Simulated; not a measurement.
Computed results, one entry a study.

**Random alloy of the diamond Si-Ge line, x = 0.625 (64 atoms): from LDA to hybrid functionals**

The cell holds 64 atoms: 40 Ge and 24 Si. Cell: a = 11.302 Å, b = 11.302 Å, c = 11.302 Å, α = 90.0°, β = 90.0°, γ = 90.0°. It derives from Si (diamond Si-Ge) and Ge, repeated 2×2×2. diamond Si-Ge: 64 atoms, 40 of 64 Si sites given to Ge at random, cell and internal coordinates interpolated linearly between the end members (Vegard's rule); not relaxed, displaced by a Gaussian of 0.02 A. Lattice constants are starting values near those of PBE.

| Property | Result |
| --- | --- |
| method | Kohn-Sham DFT, PBE, PAW (set soft_2), plane waves (and 6 further levels or steps) |
| program | unnamed code |
| settings of one run | cutoff 420 eV, 1×1×1 k-mesh, Gaussian occupations, smearing width 0.05 eV, threads 4, repeats 1×1×1, PAW set soft 2 |
| cost | 8 runs, 25 min in all on 4 threads of Arm Neoverse V1, shared host (the runs of this entry) |
| notes | One k-point samples the zone, so gaps and level spacings can miss the band edges. The geometry was built by rule, was displaced at random and isn’t relaxed at this level: its force components are 0.37 eV/Å r.m.s. The host structure and its lattice constant were typed by rule, without a check against the phase diagram. Only the Γ point is sampled, in a cell whose shortest periodic width is 11 Å. |
| free energy per atom | -2922.6360 eV/atom |
| density | 4.117 g/cm³ |
| pressure | -0.1141 GPa |
| r.m.s. force component | 0.3728 eV/Å |
| spacing of highest filled and lowest empty level | 0.4063 eV |
| wall time of the 8 DFT runs | 25 min |

In order of size, the gap is 0.260 eV (LDA), 0.330 eV (PBEsol), 0.406 eV (PBE), 0.680 eV (r2SCAN), 1.11 eV (HSE06), 1.51 eV (B3LYP) and 1.78 eV (PBE0). Among the changes of functional, dispersion, potentials or spin set against this reference, functional LDA moves the forces most, by 52 meV/Å r.m.s. (14 %).

[Hosts, paths, dates, database ids (printed as entryN), source tags and the programs' standing remarks are cut or masked in the printed files.]
